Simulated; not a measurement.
# Photoemission of amorphous Al2O3, part 3 of 6

How wide do site differences make the core lines of amorphous Al2O3?

DFT, r2SCAN, plane-wave PAW, default files, scalar-relativistic.

So far. Step 3 (Dynamics at 3500 K): Beyond half the shortest lattice vector, 3.4 Å, g(r) counts periodic images.

## 4. Dynamics at 1925 K

A short run with the thermostat set to 1925 K, starting from rest and too brief to equilibrate, lets it settle further; the cutoff and mesh are cut down, since only a plausible structure is wanted.

input.yaml reads:

```yaml
crystal:
  lattice:
    - [6.8943445962, 0.0, 0.0]
    - [0.0, 6.8943445962, 0.0]
    - [0.0, 0.0, 6.8943445962]
  atoms:
    - { symbol: Al, position: [0.9125115346, 0.7972094775, 0.4585022595] }
    - { symbol: Al, position: [0.2101688953, 0.2505749255, 0.2212617057] }
    - { symbol: Al, position: [1.1172031556, 0.8113457945, 0.1338521147] }
    - { symbol: Al, position: [0.470845677, 1.0793247088, 0.8240815597] }
    - { symbol: Al, position: [0.8243409614, 0.2463035876, 0.5585221757] }
    - { symbol: Al, position: [0.3708758899, 0.4922570212, 0.8919517029] }
    - { symbol: Al, position: [0.6772473083, 0.5590430667, 0.1876777359] }
    - { symbol: Al, position: [0.9250355939, 0.5520693739, 0.8602441248] }
    - { symbol: Al, position: [0.3611011594, 0.6397952697, 0.4914917399] }
    - { symbol: Al, position: [0.8326763937, 0.1359251921, -0.0823780318] }
    - { symbol: Al, position: [0.6223387311, 0.8010408263, 0.8206893156] }
    - { symbol: Al, position: [0.549801149, 0.0010880736, 0.3533495889] }
    - { symbol: O, position: [0.805673189, 0.0081108382, 0.4571923605] }
    - { symbol: O, position: [0.029506674, 0.2655471926, 0.749642271] }
    - { symbol: O, position: [0.1522218744, 0.7957305636, 0.440642799] }
    - { symbol: O, position: [-0.0068719662, 0.3580305497, 0.3255838569] }
    - { symbol: O, position: [0.8920511241, 0.735363986, 0.2008518842] }
    - { symbol: O, position: [0.4460976042, 0.4558103735, 0.6535808006] }
    - { symbol: O, position: [0.5201472054, 0.6841390147, 0.0007923282] }
    - { symbol: O, position: [0.8341321386, 0.6942317457, 0.6846736689] }
    - { symbol: O, position: [0.5874495886, 0.7260498426, 0.3823129879] }
    - { symbol: O, position: [0.6860404587, 0.1641425258, 0.7295723589] }
    - { symbol: O, position: [0.1539343909, 0.6260837746, -0.0386067884] }
    - { symbol: O, position: [0.8133284574, 0.4030783231, 0.3403322736] }
    - { symbol: O, position: [0.6442905781, 0.975210062, 1.0146428099] }
    - { symbol: O, position: [1.0612421647, 1.0600587144, 0.0581996939] }
    - { symbol: O, position: [0.3290978804, 0.4265354708, 0.3418376966] }
    - { symbol: O, position: [0.444678313, 0.8788542616, 0.6529126881] }
    - { symbol: O, position: [0.3678222325, 0.2541735898, -0.0328441033] }
    - { symbol: O, position: [0.7920936518, 0.3771845205, 0.0098381067] }
kpoints:
  mp_grid: { grid: [1, 1, 1] }
scf:
  occupations: { method: fermi_dirac, width: 0.1 }
  n_extra_bands: 21
hamiltonian:
  xc: r2scan
  pseudopotentials: { kind: paw }
output:
  forces: true
basis:
  ecutwfc: 320
md:
  timestep: 1.5
  n_steps: 120
  ensemble: nvt_langevin
  temperature: 1925
  seed: 0
```

On the command line:

```console
dft run input.yaml --threads 8 --pin off --max-ram 40960MiB --backend cuda --events-out ev --progress --plain --runs-dir out
```

Numbers of over 12 decimals in the logs are rounded to 6 here.

What it wrote:

```text
[...]
Crystal: 30 atoms, lattice volume = 327.702 Å³
Basis set: ecut = 320 eV, 4337 PW (Γ), exchange–correlation on 180×180×180 points (64 copies of the dense FFT grid, shifted against one another)
Bands: 93, of which v1, the nominal top of the filled ones, is band 72 counted from 1 (71 counted from 0)
Symmetry: 1 space group operations
k-points: 1
[...]
SCF iter   1: F=—  HF=-16739.651691 eV  |F-HF|=—  |Δ(HF+E_count)|=         —  Δρ=1.42e-2  dr2=4.06e-1  dr2_τ=2.00e0  ethr=1.77e-3  ⟨swp⟩=6.0  Hψ=406  notcnv=0  defer=4
[...]
SCF iter   2: F=—  HF=-16740.776266 eV  |F-HF|=—  |Δ(HF+E_count)|=    1.12e0  Δρ=8.48e-3  dr2=1.32e-1  dr2_τ=1.76e-2  ethr=2.82e-4  ⟨swp⟩=2.0  Hψ=184  notcnv=0  defer=15
[...]
SCF iter  10: F=-16740.754059 eV  HF=-16740.754059 eV  |F-HF|=2.11e-9  |Δ(HF+E_count)|=   1.65e-8  Δρ=1.87e-6  dr2=1.09e-8  dr2_τ=1.49e-9  ethr=2.08e-11  ⟨swp⟩=4.0  Hψ=296  notcnv=0
SCF 1 converged in 10 iterations: F = -16740.754059 eV  dr2 = 1.09e-8
[...]
md step     0: t =     0.00 fs  T =     0.0 K  F+E_penalty+E_count = -16740.75405866 eV  E_kin = 0.000000 eV  (10 SCF iters)
[...]
SCF 2 converged in 7 iterations: F = -16740.998544 eV  dr2 = 1.15e-8
[...]
SCF 4 converged in 8 iterations: F = -16742.560919 eV  dr2 = 2.67e-8
[...]
SCF 6 converged in 7 iterations: F = -16744.597015 eV  dr2 = 1.15e-8
[...]
SCF 8 converged in 7 iterations: F = -16746.207381 eV  dr2 = 1.95e-8
[...]
SCF 10 converged in 7 iterations: F = -16746.912014 eV  dr2 = 1.92e-8
[...]
SCF 12 converged in 7 iterations: F = -16746.856779 eV  dr2 = 2.97e-8
[...]
SCF 14 converged in 8 iterations: F = -16746.585956 eV  dr2 = 7.48e-9
[...]
SCF 16 converged in 8 iterations: F = -16746.262944 eV  dr2 = 6.69e-9
[...]
SCF 18 converged in 7 iterations: F = -16745.716909 eV  dr2 = 1.84e-8
[...]
SCF 20 converged in 7 iterations: F = -16745.196780 eV  dr2 = 1.30e-8
[...]
SCF 22 converged in 7 iterations: F = -16745.298365 eV  dr2 = 1.42e-8
[...]
SCF 24 converged in 7 iterations: F = -16745.865351 eV  dr2 = 8.39e-9
[...]
SCF 26 converged in 8 iterations: F = -16746.248638 eV  dr2 = 1.56e-8
[...]
SCF 28 converged in 8 iterations: F = -16746.393702 eV  dr2 = 2.35e-8
[...]
SCF 30 converged in 8 iterations: F = -16745.917227 eV  dr2 = 1.71e-8
[...]
SCF 32 converged in 8 iterations: F = -16745.049588 eV  dr2 = 2.87e-8
[...]
SCF 33 converged in 9 iterations: F = -16744.679287 eV  dr2 = 1.14e-8
md step    32: t =    48.00 fs  T =  1593.1 K  F+E_penalty+E_count = -16744.67928735 eV  E_kin = 6.177643 eV  (9 SCF iters)
[...]
SCF 34 converged in 7 iterations: F = -16744.430740 eV  dr2 = 7.52e-9
[...]
md step    33: t =    49.50 fs  T =  1564.8 K  F+E_penalty+E_count = -16744.43074001 eV  E_kin = 6.068113 eV  (7 SCF iters)
[... from here on, the SCF cycles and remarks between the steps are left out ...]
md step    34: t =    51.00 fs  T =  1517.6 K  F+E_penalty+E_count = -16744.31192218 eV  E_kin = 5.885118 eV  (7 SCF iters)
md step    35: t =    52.50 fs  T =  1517.3 K  F+E_penalty+E_count = -16744.27682535 eV  E_kin = 5.883849 eV  (7 SCF iters)
md step    36: t =    54.00 fs  T =  1493.7 K  F+E_penalty+E_count = -16744.30597770 eV  E_kin = 5.792447 eV  (8 SCF iters)
md step    37: t =    55.50 fs  T =  1417.6 K  F+E_penalty+E_count = -16744.40039129 eV  E_kin = 5.496980 eV  (8 SCF iters)
md step    38: t =    57.00 fs  T =  1428.7 K  F+E_penalty+E_count = -16744.60648966 eV  E_kin = 5.540219 eV  (8 SCF iters)
md step    39: t =    58.50 fs  T =  1451.1 K  F+E_penalty+E_count = -16744.92173989 eV  E_kin = 5.627107 eV  (8 SCF iters)
md step    40: t =    60.00 fs  T =  1704.0 K  F+E_penalty+E_count = -16745.30798430 eV  E_kin = 6.607953 eV  (11 SCF iters)
md step    41: t =    61.50 fs  T =  1891.3 K  F+E_penalty+E_count = -16745.69669722 eV  E_kin = 7.334072 eV  (7 SCF iters)
md step    42: t =    63.00 fs  T =  1964.1 K  F+E_penalty+E_count = -16746.02079094 eV  E_kin = 7.616283 eV  (7 SCF iters)
md step    43: t =    64.50 fs  T =  2101.3 K  F+E_penalty+E_count = -16746.23620224 eV  E_kin = 8.148513 eV  (7 SCF iters)
md step    44: t =    66.00 fs  T =  2061.1 K  F+E_penalty+E_count = -16746.29900091 eV  E_kin = 7.992436 eV  (7 SCF iters)
md step    45: t =    67.50 fs  T =  2028.1 K  F+E_penalty+E_count = -16746.23149421 eV  E_kin = 7.864478 eV  (7 SCF iters)
md step    46: t =    69.00 fs  T =  1886.5 K  F+E_penalty+E_count = -16746.06536105 eV  E_kin = 7.315378 eV  (7 SCF iters)
md step    47: t =    70.50 fs  T =  1881.0 K  F+E_penalty+E_count = -16745.80276203 eV  E_kin = 7.294153 eV  (7 SCF iters)
md step    48: t =    72.00 fs  T =  1797.4 K  F+E_penalty+E_count = -16745.48780788 eV  E_kin = 6.969766 eV  (8 SCF iters)
md step    49: t =    73.50 fs  T =  1710.5 K  F+E_penalty+E_count = -16745.23749612 eV  E_kin = 6.632975 eV  (8 SCF iters)
[...]
iter 1 solved again at ethr=5.33e-5 eV; its pass at ethr=3.10e-3 eV (dr2=7.67e-2 eV) is discarded
SCF iter   1: F=—  HF=-16745.098526 eV  |F-HF|=—  |Δ(HF+E_count)|=         —  Δρ=5.72e-3  dr2=7.71e-2  dr2_τ=4.93e-1  ethr=5.33e-5  ⟨swp⟩=5.0  Hψ=320  notcnv=0
[...]
SCF iter   2: F=—  HF=-16745.113313 eV  |F-HF|=—  |Δ(HF+E_count)|=   1.48e-2  Δρ=2.89e-3  dr2=2.73e-2  dr2_τ=2.62e-3  ethr=5.33e-5  ⟨swp⟩=3.0  Hψ=186  notcnv=0
[...]
SCF iter   4: F=—  HF=-16745.104526 eV  |F-HF|=—  |Δ(HF+E_count)|=   1.37e-3  Δρ=3.97e-4  dr2=4.46e-4  dr2_τ=5.37e-5  ethr=3.31e-6  ⟨swp⟩=2.0  Hψ=163  notcnv=0
[...]
SCF iter   9: F=—  HF=-16745.104826 eV  |F-HF|=—  |Δ(HF+E_count)|=   1.34e-7  Δρ=1.06e-5  dr2=2.95e-7  dr2_τ=2.86e-8  ethr=1.00e-9  ⟨swp⟩=3.0  Hψ=148  notcnv=0
[...]
SCF iter  11: F=-16745.104826 eV  HF=-16745.104826 eV  |F-HF|=1.30e-9  |Δ(HF+E_count)|=  8.44e-10  Δρ=1.22e-6  dr2=3.47e-9  dr2_τ=4.57e-10  ethr=2.08e-11  ⟨swp⟩=4.0  Hψ=277  notcnv=0
SCF 51 converged in 11 iterations: F = -16745.104826 eV  dr2 = 3.47e-9
md step    50: t =    75.00 fs  T =  1803.2 K  F+E_penalty+E_count = -16745.10482649 eV  E_kin = 6.992575 eV  (11 SCF iters)
[...]
```

Elapsed: 26 s, on 1 × NVIDIA GB200 with 8 threads of Arm Neoverse V2, shared host; peak memory 0.99 GiB.

Rows from the run:

```csv
time (fs),T (K),potential (meV/atom)
0.0,0,0.0
12.0,1752,-197.4
24.0,1421,-175.3
36.0,1618,-178.1
48.0,1593,-130.8
60.0,1704,-151.8
72.0,1797,-157.8
84.0,2435,-208.2
96.0,1825,-132.4
108.0,1813,-127.9
120.0,1641,-138.8
132.0,1922,-179.0
144.0,1607,-137.3
156.0,1804,-164.4
168.0,1844,-221.9
180.0,1812,-192.9
```

Mean square displacement at the end: Al 0.32 Å², O 0.48 Å².

Positions (Å) and forces (eV/Å) at 180.0 fs:

```xyz
30
Lattice="6.894 0.000 0.000 0.000 6.894 0.000 0.000 0.000 6.894" Properties=species:S:1:pos:R:3:forces:R:3 pbc="T T T"
Al    6.040    5.424    2.633    1.454   -1.395    1.115
Al    2.072    1.964    1.141    0.418   -2.319   -0.966
Al    7.791    5.506    0.644   -0.309    0.378   -0.018
Al    4.271    8.342    5.415   -4.204    0.054    0.228
Al    6.467    1.697    2.981   -4.145   -0.008    2.206
Al    2.634    3.846    5.830    1.975   -1.257   -0.990
Al    4.985    4.008    0.842    2.399   -4.182    2.804
Al    6.518    3.508    5.193    1.108   -0.096    1.340
Al    2.585    4.257    2.818   -0.577    0.720    1.357
Al    6.705    1.066   -0.814    0.537   -0.178    4.963
Al    4.429    5.716    5.356   -0.905   -0.928   -2.147
Al    3.722   -0.059    2.543    0.581    1.170    2.162
O     5.597    0.171    2.677   -1.012    2.043    0.781
O     0.508    1.730    4.756   -0.059    2.017   -3.318
O     1.186    5.276    2.374    0.556   -0.688   -0.058
O     0.803    2.304    2.187    2.092    1.905   -1.743
O     6.122    5.273    0.900   -0.164   -0.106   -0.156
O     2.991    4.750    4.431    0.186   -0.760    0.794
O     3.913    4.596   -0.190   -2.224    2.930   -3.691
O     6.068    4.996    4.334   -1.138    0.886    1.577
O     3.983    5.076    2.226    1.617    2.674   -0.434
O     5.088    2.706    4.711   -1.257   -0.983   -2.925
O     1.125    4.291   -0.622   -2.086    0.898    0.479
O     5.272    2.887    2.165    1.706   -0.341    0.825
O     5.207    7.054    6.227   -0.324    0.689   -1.331
O     7.833    7.233    0.449    0.608    1.528   -1.661
O     3.098    2.719    2.351   -0.200   -1.367   -0.948
O     3.246    7.256    4.376    3.057   -0.995   -0.679
O     2.940    2.241   -0.454   -0.150   -0.931    0.429
O     6.036    2.821   -0.122    0.459   -1.360    0.007
```

From the last frames. The pair distribution g(r) by r; read off at these points:

```csv
r (Å),O–O,O–Al,Al–Al
0.03,0,0,0
0.21,0,0,0
0.33,0,0,0
0.51,0,0,0
0.69,0,0,0
0.87,0,0,0
1.00,0,0,0
1.18,0,0,0
1.36,0,0,0
1.54,0,0,0
1.66,0,4.64,0
1.84,0,4.58,0
2.02,0,2.27,0
2.14,0,0.655,0
2.32,0.556,0.0464,0
2.50,2.93,0.120,0.120
2.62,2.37,0.254,2.18
2.68,1.11,0.243,1.25
2.81,1.82,0.286,1.05
2.87,2.64,0.274,1.83
2.99,1.57,0.281,2.36
3.05,1.87,0.296,2.91
3.17,1.33,0.698,2.39
3.29,0.771,1.60,1.46
3.47,0.610,1.06,1.19
3.65,0.501,1.24,0.676
3.83,1.05,1.60,0.716
3.95,0.919,1.83,0.481
4.13,0.742,1.22,0.791
4.31,0.538,0.766,0.847
4.49,1.06,1.02,1.00
4.61,0.987,0.881,0.987
4.80,0.986,1.11,1.31
```

Beyond half the shortest lattice vector, 3.4 Å, g(r) counts periodic images.

Numbers from this step:

```yaml
free_energy: -16746.5421 eV
energy_at_zero_smearing: -16746.4023 eV
smearing_term_ts: 0.2796 eV
fermi_energy: 6.525 eV
```

(Part 3 of 6 ends here.)

[Logs are printed without paths, hosts, clocks, repeated set-up lines and the standing remarks that a program may print on its own settings, such as how far it seeks lower states.]

[Hosts, paths, dates, database ids (printed as entryN), source tags and the programs' standing remarks are cut or masked in the printed files.]

[Maps of the electrostatic potential energy from the program leave out the sawtooth potential of an applied field or a dipole correction, so their vacuum need not be flat; work functions include it.]
